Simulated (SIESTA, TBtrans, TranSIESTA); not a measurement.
# Transport through 1 layer of Au in Al(111), on the host's in-plane sites, first of a series, part 3 of 4

Aim: the trend of the conductance over a series that starts from 1 layer of Au in Al(111), on the host's in-plane sites. The current runs along the third cell vector; the first and last atoms are layers of the leads.

SIESTA 5.4.2, TranSIESTA 5.4.2 and TBtrans 5.4.2; LDA, numerical atomic orbitals (DZP), PseudoDojo norm-conserving files converted to PSML; Green functions with half-infinite leads (the session's first sound run).

So far, conductance (G₀): step 4 (transmission at zero bias, 15 atoms, case layers 1) 0.851; step 6 (2 layers of Au in Al(111), on the host's in-plane sites, case …) 0.745. Also open channels of the lead: step 4 1.34.

### 8. Transmission at zero bias, 15 atoms, case layers 3

This step: LDA, numerical atomic orbitals (DZP), PseudoDojo norm-conserving files converted to PSML; open system by non-equilibrium Green functions (TBtrans 5.4.2).

Contents of TBT.fdf:

```
TS.Voltage 0 eV
%block TBT.k
  18 0 0 0.0
  0 18 0 0.0
  0 0 1 0.0
%endblock TBT.k
%block TBT.Contour.line
  from -1.02 eV to 1.02 eV
  delta 0.04 eV
  method mid-rule
%endblock TBT.Contour.line
TBT.T.Bulk true
TBT.DOS.Gf true
TBT.T.Eig 0
TBT.Elecs.Eta 0.0001 eV
%include DEV.fdf
```

On the command line:

```bash
OMP_NUM_THREADS=1 mpirun -n 4 tbtrans TBT.fdf > s2.tbt0.out
```

Log:

```text
[set-up: chosen lines alone; mixer, timer, moment and ruler lines and repeats of a warning are left out throughout]
                           *  WELCOME TO TBtrans  *
reinit: Reading from file TBT.fdf
reinit: System Label: DEV
tbt: Number of transport k-points = 164
tbt: Electronic temperature (reference)             =  300.0000 K
tbt: No applied bias
tbt:           >> Electrodes <<
tbt: >> Left
tbt:   Chemical shift                               =    0.000000 eV
tbt:   Electronic temperature                       =  300.000000 K
[...]
Overlap          :  S(37,6368)|@R=2 =   0.00
 Right principal cell is extending out with 384 elements:
    Atom 1 connects with atom 3
    Orbital 11 connects with orbital 37
    Hamiltonian value: |H(11,9826)|@R=-2 =  0.647E-07 eV
    Overlap          :  S(11,9826)|@R=-2 =   0.00
Region (9): [A]-device
  [ 4 -- 12 ]
  [ 1 -- 3 ]
  [ 4 -- 6 ]
  [ 13 -- 15 ]
  [ 10 -- 12 ]
Region (4): [TRI] device region
tbt: [memory] sum of electrode and sparse: 9.453 MB
tbt: Estimated file size of DEV.TBT.nc: 6.902 MB
[...]
Currents (ensure entire Fermi function window):
Left -> Right, V [V] / I [A]:  0.00000     V /  0.00000     A
Left -> Right, V [V] / P [W]:  0.00000     V /  0.00000     W
```

Run time: 23 s. Hardware: 4 MPI ranks of Arm Neoverse V2, shared host; peak memory 0.2 GiB.

One spin. Table of transmission by energy, zero at the Fermi level:

| energy (eV) | transmission |
| --- | --- |
| -1.000 | 0.604 |
| -0.960 | 0.611 |
| -0.880 | 0.637 |
| -0.840 | 0.639 |
| -0.800 | 0.632 |
| -0.720 | 0.609 |
| -0.680 | 0.604 |
| -0.640 | 0.598 |
| -0.560 | 0.620 |
| -0.520 | 0.631 |
| -0.440 | 0.644 |
| -0.400 | 0.640 |
| -0.360 | 0.642 |
| -0.280 | 0.648 |
| -0.240 | 0.668 |
| -0.200 | 0.655 |
| -0.120 | 0.695 |
| -0.080 | 0.694 |
| -0.040 | 0.705 |
| 0.000 | 0.707 |
| 0.040 | 0.671 |
| 0.080 | 0.686 |
| 0.120 | 0.692 |
| 0.200 | 0.700 |
| 0.240 | 0.715 |
| 0.280 | 0.726 |
| 0.360 | 0.735 |
| 0.400 | 0.739 |
| 0.440 | 0.727 |
| 0.520 | 0.734 |
| 0.560 | 0.746 |
| 0.640 | 0.771 |
| 0.680 | 0.768 |
| 0.720 | 0.769 |
| 0.800 | 0.812 |
| 0.840 | 0.806 |
| 0.880 | 0.802 |
| 0.960 | 0.794 |
| 1.000 | 0.767 |

The conductance is 0.695 G0, 18 % under that of the case layers 1. Per area that is a resistance of 0.00131 Ω µm², or 0.633 fΩ m² once the contact resistance of the lead's 1.343 channels (thermal mean) is taken off.

### 9. Self-consistent junction, 0 V, 18 atoms, case layers 4

This step: LDA, numerical atomic orbitals (DZP), PseudoDojo norm-conserving files converted to PSML; open system by non-equilibrium Green functions (TranSIESTA 5.4.2).

System of this step: 4 layers of Au in Al(111), on the host's in-plane sites. The cell holds 18 atoms: 14 Al and 4 Au. Its edges and angles: a = 2.857 Å, b = 2.857 Å, c = 42.915 Å, α = 90.0°, β = 90.0°, γ = 60.0°. Regions: left electrode layer, 3 atoms (3 Al); scattering region, 12 atoms (8 Al and 4 Au); right electrode layer, 3 atoms (3 Al). The structure's axis is c.

Changed here: layers 4.

Contents of DEV.fdf:

```
SystemLabel DEV
NumberOfAtoms 18
NumberOfSpecies 2
%block ChemicalSpeciesLabel
  1 13 Al
  2 79 Au
%endblock ChemicalSpeciesLabel
LatticeConstant 1.0 Ang
%block LatticeVectors
  2.856711 0.000000 0.000000
  1.428356 2.473985 0.000000
  0.000000 0.000000 42.914871
%endblock LatticeVectors
AtomicCoordinatesFormat Ang
%block AtomicCoordinatesAndAtomicSpecies
  0.000000 0.000000 1.166248 1
  1.428356 0.824662 3.498743 1
  2.856711 1.649323 5.831238 1
  0.000000 0.000000 8.163733 1
  1.428356 0.824662 10.496228 1
  2.856711 1.649323 12.828723 1
  0.000000 0.000000 15.277463 2
  1.428356 0.824662 17.842448 2
  2.856711 1.649323 20.407433 2
  0.000000 0.000000 22.972418 2
  1.428356 0.824662 25.421158 1
  2.856711 1.649323 27.753653 1
  0.000000 0.000000 30.086148 1
  1.428356 0.824662 32.418643 1
  2.856711 1.649323 34.751138 1
  0.000000 0.000000 37.083633 1
  1.428356 0.824662 39.416128 1
  2.856711 1.649323 41.748623 1
%endblock AtomicCoordinatesAndAtomicSpecies
XC.Functional LDA
XC.Authors PW92
PAO.BasisSize DZP
PAO.EnergyShift 0.01 Ry
PAO.SplitNorm 0.15
Mesh.Cutoff 300 Ry
ElectronicTemperature 300 K
Spin non-polarized
MaxSCFIterations 200
SCF.MustConverge true
SCF.DM.Tolerance 0.002
SCF.H.Tolerance 0.03 eV
TS.SCF.DM.Tolerance 0.0001
TS.SCF.H.Tolerance 2.205e-04 Ry
SCF.Mixer.Method Pulay
SCF.Mixer.Weight 0.05
SCF.Mixer.History 10
WriteMullikenPop 1
%block kgrid.MonkhorstPack
  10 0 0 0.0
  0 10 0 0.0
  0 0 2 0.0
%endblock kgrid.MonkhorstPack
%block TS.Elecs
  Left
  Right
%endblock TS.Elecs
%block TS.Elec.Left
  HS ELEC.TSHS
  DM-init bulk
  chemical-potential Left
  semi-inf-direction -A3
  electrode-position 1
  bulk true
  Eta 0.0001 eV
  Out-of-core true
  tbt.Out-of-core false
%endblock TS.Elec.Left
%block TS.Elec.Right
  HS ELEC.TSHS
  DM-init bulk
  chemical-potential Right
  semi-inf-direction +A3
  electrode-position end -1
  bulk true
  Eta 0.0001 eV
  Out-of-core true
  tbt.Out-of-core false
%endblock TS.Elec.Right
%block TS.ChemPots
  Left
  Right
%endblock TS.ChemPots
%block TS.ChemPot.Left
  mu V/2
  contour.eq
    begin
      C-Left
      T-Left
    end
%endblock TS.ChemPot.Left
%block TS.Contour.C-Left
  part circle
  from -130.0 eV + V/2 to -10 kT + V/2
  points 40
  method g-legendre
%endblock TS.Contour.C-Left
%block TS.Contour.T-Left
  part tail
  from prev to inf
  points 10
  method g-fermi
%endblock TS.Contour.T-Left
%block TS.ChemPot.Right
  mu -V/2
  contour.eq
    begin
      C-Right
      T-Right
    end
%endblock TS.ChemPot.Right
%block TS.Contour.C-Right
  part circle
  from -130.0 eV - V/2 to -10 kT - V/2
  points 40
  method g-legendre
%endblock TS.Contour.C-Right
%block TS.Contour.T-Right
  part tail
  from prev to inf
  points 10
  method g-fermi
%endblock TS.Contour.T-Right
TS.Elecs.Neglect.Principal true
TS.Contours.Eq.Pole 2.5 eV
%block TS.Contours.nEq
  neq
%endblock TS.Contours.nEq
%block TS.Contour.nEq.neq
  part line
  from -|V|/2 - 5 kT to |V|/2 + 5 kT
  delta 0.02 eV
  method mid-rule
%endblock TS.Contour.nEq.neq
Diag.ParallelOverK true
SaveElectrostaticPotential true
DM.UseSaveDM true
SolutionMethod transiesta
TS.Voltage 0 eV
TS.SCF.dQ.Converge false
TS.Contours.nEq.Eta 0.005 eV
```

On the command line:

```bash
OMP_NUM_THREADS=1 mpirun -n 4 siesta DEV.fdf > s3.scf0.out
```

Log:

```text
[...]
initatomlists: Number of atoms, orbitals, and projectors:     18   258   352
siesta: k-grid: Number of k-points = 116
ts: Voltage                                         =    0.0000 Volts
Attempting to read DM, EDM from TSDE file... Failed...
Attempting to read DM from file... Failed...
InitMesh: MESH = 30 x 30 x 450 = 405000
[...]
iscf     Eharris(eV)        E_KS(eV)     FreeEng(eV)     dDmax    Ef(eV) dHmax(eV)
[...]
ts-scf:   32   -17155.192624   -17155.193361   -17155.193361  0.000078 -5.020531  0.008734
[...]
ts-scf:   34   -17155.190825   -17155.190783   -17155.190783  0.000033 -5.020531  0.006674
ts-q:    99.058     8.038     0.941     8.038     0.962 -0.992E-03
ts-scf:   35   -17155.192709   -17155.191705   -17155.191705  0.000044 -5.020531  0.001682
[...]
SCF Convergence by DM+H criterion
max |DM_out - DM_in|         :     0.0000436683
max |H_out - H_in|      (eV) :     0.0016815793
     Q(TS) - Q(dev)          :    -0.0009916560
SCF cycle converged after 35 iterations
Total charge                  [Q]  :    117.99901
Excess charge                [dQ]  : -9.91656E-04
siesta:         Total =  -16954.691530
siesta:         Fermi =      -5.020531
Job completed
```

Elapsed: 5.5 min, on 4 MPI ranks; peak memory 1.3 GiB.

The open region is not held to a fixed charge; it ends 9.9e-4 electron under neutrality, which is small.

### 10. T(E) at 0 V, 18 atoms, case layers 4

This step: LDA, numerical atomic orbitals (DZP), PseudoDojo norm-conserving files converted to PSML; open system by non-equilibrium Green functions (TBtrans 5.4.2).

TBT.fdf is that of step 8.

On the command line:

```bash
OMP_NUM_THREADS=1 mpirun -n 4 tbtrans TBT.fdf > s3.tbt0.out
```

Log:

```text
[set-up: chosen lines alone; mixer, timer, moment and ruler lines and repeats of a warning are left out throughout]
                           *  WELCOME TO TBtrans  *
reinit: Reading from file TBT.fdf
reinit: System Label: DEV
tbt: Number of transport k-points = 164
tbt: Electronic temperature (reference)             =  300.0000 K
tbt: No applied bias
tbt:           >> Electrodes <<
tbt: >> Left
tbt:   Chemical shift                               =    0.000000 eV
tbt:   Electronic temperature                       =  300.000000 K
[...]
Overlap          :  S(37,6368)|@R=2 =   0.00
 Right principal cell is extending out with 384 elements:
    Atom 1 connects with atom 3
    Orbital 11 connects with orbital 37
    Hamiltonian value: |H(11,9826)|@R=-2 =  0.647E-07 eV
    Overlap          :  S(11,9826)|@R=-2 =   0.00
Region (12): [A]-device
  [ 4 -- 15 ]
  [ 1 -- 3 ]
  [ 4 -- 6 ]
  [ 16 -- 18 ]
  [ 12 -- 15 ]
Region (4): [TRI] device region
tbt: [memory] sum of electrode and sparse: 10.881 MB
tbt: Estimated file size of DEV.TBT.nc: 8.338 MB
[...]
Currents (ensure entire Fermi function window):
Left -> Right, V [V] / I [A]:  0.00000     V /  0.00000     A
Left -> Right, V [V] / P [W]:  0.00000     V /  0.00000     W
```

It took 27 s on 4 MPI ranks; peak memory 0.2 GiB.

One spin. The transmission by energy, zero at the Fermi level:

energy (eV), transmission and a bar from the least value:
```
   -1.000      0.565 #
   -0.960      0.561 
   -0.880      0.602 ######
   -0.840      0.610 #######
   -0.800      0.613 #######
   -0.720      0.628 ##########
   -0.680      0.633 ##########
   -0.640      0.621 #########
   -0.560      0.593 #####
   -0.520      0.596 #####
   -0.440      0.605 ######
   -0.400      0.618 ########
   -0.360      0.631 ##########
   -0.280      0.651 #############
   -0.240      0.683 #################
   -0.200      0.664 ###############
   -0.120      0.668 ###############
   -0.080      0.663 ###############
   -0.040      0.664 ###############
    0.000      0.662 ##############
    0.040      0.653 #############
    0.080      0.683 #################
    0.120      0.693 ###################
    0.200      0.720 #######################
    0.240      0.734 #########################
    0.280      0.719 #######################
    0.360      0.713 ######################
    0.400      0.724 #######################
    0.440      0.713 ######################
    0.480      0.742 ##########################
    0.520      0.718 ######################
    0.560      0.712 #####################
    0.640      0.711 #####################
    0.680      0.714 ######################
    0.720      0.720 #######################
    0.800      0.757 ############################
    0.840      0.770 ##############################
    0.880      0.772 ##############################
    0.960      0.737 #########################
    1.000      0.732 ########################
```

The conductance is 0.663 G0, 22 % under that of the case layers 1. Per area that is a resistance of 0.00138 Ω µm², or 0.697 fΩ m² once the contact resistance of the lead's 1.343 channels (thermal mean) is taken off.

### 11. Self-consistent junction, 0 V, 18 atoms, case layers 5

This step: LDA, numerical atomic orbitals (DZP), PseudoDojo norm-conserving files converted to PSML; open system by non-equilibrium Green functions (TranSIESTA 5.4.2).

System of this step: 5 layers of Au in Al(111), on the host's in-plane sites. The cell holds 18 atoms: 13 Al and 5 Au. Its edges and angles: a = 2.857 Å, b = 2.857 Å, c = 43.147 Å, α = 90.0°, β = 90.0°, γ = 60.0°. Regions: left electrode layer, 3 atoms (3 Al); scattering region, 12 atoms (7 Al and 5 Au); right electrode layer, 3 atoms (3 Al). The structure's axis is c.

Changed here: layers 5.

Edit DEV.fdf of step 9 so:

```diff
@@ -11,3 +11,3 @@
   1.428356 2.473985 0.000000
-  0.000000 0.000000 42.914871
+  0.000000 0.000000 43.147360
 %endblock LatticeVectors
@@ -25,10 +25,10 @@
   0.000000 0.000000 22.972418 2
-  1.428356 0.824662 25.421158 1
-  2.856711 1.649323 27.753653 1
-  0.000000 0.000000 30.086148 1
-  1.428356 0.824662 32.418643 1
-  2.856711 1.649323 34.751138 1
-  0.000000 0.000000 37.083633 1
-  1.428356 0.824662 39.416128 1
-  2.856711 1.649323 41.748623 1
+  1.428356 0.824662 25.537402 2
+  2.856711 1.649323 27.986142 1
+  0.000000 0.000000 30.318637 1
+  1.428356 0.824662 32.651133 1
+  2.856711 1.649323 34.983628 1
+  0.000000 0.000000 37.316123 1
+  1.428356 0.824662 39.648618 1
+  2.856711 1.649323 41.981113 1
 %endblock AtomicCoordinatesAndAtomicSpecies
```

On the command line:

```bash
OMP_NUM_THREADS=1 mpirun -n 4 siesta DEV.fdf > s4.scf0.out
```

Log:

```text
[...]
initatomlists: Number of atoms, orbitals, and projectors:     18   264   359
siesta: k-grid: Number of k-points = 116
ts: Voltage                                         =    0.0000 Volts
Attempting to read DM, EDM from TSDE file... Failed...
Attempting to read DM from file... Failed...
InitMesh: MESH = 30 x 30 x 450 = 405000
[...]
iscf     Eharris(eV)        E_KS(eV)     FreeEng(eV)     dDmax    Ef(eV) dHmax(eV)
[...]
ts-scf:   46   -21104.782498   -21104.785173   -21104.785173  0.000035 -5.003303  0.005552
[...]
ts-scf:   48   -21104.784786   -21104.785751   -21104.785751  0.000186 -5.003303  0.002777
ts-q:   115.075     8.038     0.941     8.038     0.947  0.120E-02
ts-scf:   49   -21104.785520   -21104.785641   -21104.785641  0.000040 -5.003303  0.001830
[...]
SCF Convergence by DM+H criterion
max |DM_out - DM_in|         :     0.0000402470
max |H_out - H_in|      (eV) :     0.0018296946
     Q(TS) - Q(dev)          :     0.0012041068
SCF cycle converged after 49 iterations
Total charge                  [Q]  :    134.00120
Excess charge                [dQ]  :  1.20411E-03
siesta:         Total =  -20904.285450
siesta:         Fermi =      -5.003303
Job completed
```

The job ended after 8.4 min (4 MPI ranks; peak memory 1.2 GiB).

The open region is not held to a fixed charge; it ends 0.0012 electron over neutrality, which is small.

### 12. Transmission at zero bias, 18 atoms, case layers 5

This step: LDA, numerical atomic orbitals (DZP), PseudoDojo norm-conserving files converted to PSML; open system by non-equilibrium Green functions (TBtrans 5.4.2).

TBT.fdf is that of step 10.

On the command line:

```bash
OMP_NUM_THREADS=1 mpirun -n 4 tbtrans TBT.fdf > s4.tbt0.out
```

Log:

```text
[set-up: chosen lines alone; mixer, timer, moment and ruler lines and repeats of a warning are left out throughout]
                           *  WELCOME TO TBtrans  *
reinit: Reading from file TBT.fdf
reinit: System Label: DEV
tbt: Number of transport k-points = 164
tbt: Electronic temperature (reference)             =  300.0000 K
tbt: No applied bias
tbt:           >> Electrodes <<
tbt: >> Left
tbt:   Chemical shift                               =    0.000000 eV
tbt:   Electronic temperature                       =  300.000000 K
[...]
Overlap          :  S(37,6368)|@R=2 =   0.00
 Right principal cell is extending out with 384 elements:
    Atom 1 connects with atom 3
    Orbital 11 connects with orbital 37
    Hamiltonian value: |H(11,9826)|@R=-2 =  0.647E-07 eV
    Overlap          :  S(11,9826)|@R=-2 =   0.00
Region (12): [A]-device
  [ 4 -- 15 ]
  [ 1 -- 3 ]
  [ 4 -- 6 ]
  [ 16 -- 18 ]
  [ 12 -- 15 ]
Region (6): [TRI] device region
tbt: [memory] sum of electrode and sparse: 10.469 MB
tbt: Estimated file size of DEV.TBT.nc: 8.530 MB
[...]
Currents (ensure entire Fermi function window):
Left -> Right, V [V] / I [A]:  0.00000     V /  0.00000     A
Left -> Right, V [V] / P [W]:  0.00000     V /  0.00000     W
```

Wall time 26 s (4 MPI ranks); peak memory 0.21 GiB.

One spin. The transmission by energy, zero at the Fermi level:

| energy (eV) | transmission |
| --- | --- |
| -1.000 | 0.546 |
| -0.920 | 0.589 |
| -0.880 | 0.622 |
| -0.840 | 0.623 |
| -0.800 | 0.616 |
| -0.720 | 0.579 |
| -0.640 | 0.562 |
| -0.600 | 0.561 |
| -0.520 | 0.602 |
| -0.440 | 0.622 |
| -0.360 | 0.616 |
| -0.320 | 0.615 |
| -0.240 | 0.624 |
| -0.160 | 0.643 |
| -0.120 | 0.655 |
| -0.040 | 0.677 |
| 0.000 | 0.673 |
| 0.040 | 0.696 |
| 0.120 | 0.708 |
| 0.160 | 0.713 |
| 0.240 | 0.716 |
| 0.320 | 0.720 |
| 0.360 | 0.739 |
| 0.400 | 0.745 |
| 0.440 | 0.725 |
| 0.520 | 0.708 |
| 0.600 | 0.715 |
| 0.640 | 0.730 |
| 0.720 | 0.730 |
| 0.800 | 0.737 |
| 0.840 | 0.745 |
| 0.880 | 0.743 |
| 0.920 | 0.729 |
| 1.000 | 0.714 |

The conductance is 0.680 G0, 20 % under that of the case layers 1. Per area that is a resistance of 0.00134 Ω µm², or 0.661 fΩ m² once the contact resistance of the lead's 1.343 channels (thermal mean) is taken off.

(Part 3 of 4 ends here.)

[Logs are printed without paths, hosts, clocks, repeated set-up lines and the standing remarks that a program may print on its own settings, such as how far it seeks lower states.]

[Hosts, paths, dates, database ids (printed as entryN), source tags and the programs' standing remarks are cut or masked in the printed files.]

[The hand estimate by Mott's formula is printed only where it lies within 25 % of the full integral.]
